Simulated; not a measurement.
Records of electronic-structure calculations.

## The 1T-TaSTe monolayer under a gate

The cell holds 3 atoms: 1 Te, 1 Ta and 1 S. Cell: a = 3.497 Å, b = 3.497 Å, c = 36.758 Å, α = 90.0°, β = 90.0°, γ = 120.0°. Vacuum lies along c.

```xyz
3
Lattice="3.4974 0.0000 0.0000 -1.7487 3.0288 0.0000 0.0000 0.0000 36.7584" Properties=species:S:1:pos:R:3
Te    1.7487    1.0096   16.7000
Ta    0.0000    0.0000   18.6451
S     0.0000    2.0192   20.0584
```

```
method                                          : plane-wave DFT, PBE-D3(BJ), built-in PAW (and 1 further level or step)
program                                         : unnamed code
settings of one run                             : cutoff 420 eV, 42×42×1 k-mesh, Fermi-Dirac occupations, smearing width 0.02585 eV, 1 layers, stack 1T-TaSTe monolayer, gates one, above, added electrons 0, PAW set soft 2, distance from the layer to a gate 6 Å
cost                                            : 11 runs, 15 min in all on 4 threads of Arm Neoverse V1, shared host (the runs of this entry)
notes                                           : The program’s warnings: xc potential rough in thin density. The first relaxation ran with spin and lost its moment, and the later runs have none; other magnetic states were not tried. Spin-orbit coupling is left out, which matters for the bands of elements this heavy.
gap with uncharged gates                        : none
gate voltage at 6×10¹³ holes per cm²            : -5.54 V
gate voltage at 11×10¹³ electrons per cm²       : +9.67 V
total capacitance near 9×10¹³ electrons per cm² : 1.90 µF/cm²
```

Putting 11×10¹³ electrons per cm² on the layer takes +9.67 V on the gate; how far the Fermi level moves against the bands is taken for single layers without spin and with an even electron count alone. Plates 6 Å apart would give 1.48 µF/cm² in vacuum; the computed total runs from 1.7 to 1.90 µF/cm². A value over that of the plates means that the screening charge has its centre outside the outer atoms; a low density of states works the other way.

[Logs are printed without paths, hosts, clocks, repeated set-up lines and the standing remarks that a program may print on its own settings, such as how far it seeks lower states.]

[Hosts, paths, dates, database ids (printed as entryN), source tags and the programs' standing remarks are cut or masked in the printed files.]

[Maps of the electrostatic potential energy from the program leave out the sawtooth potential of an applied field or a dipole correction, so their vacuum need not be flat; planar profiles and work functions include it.]
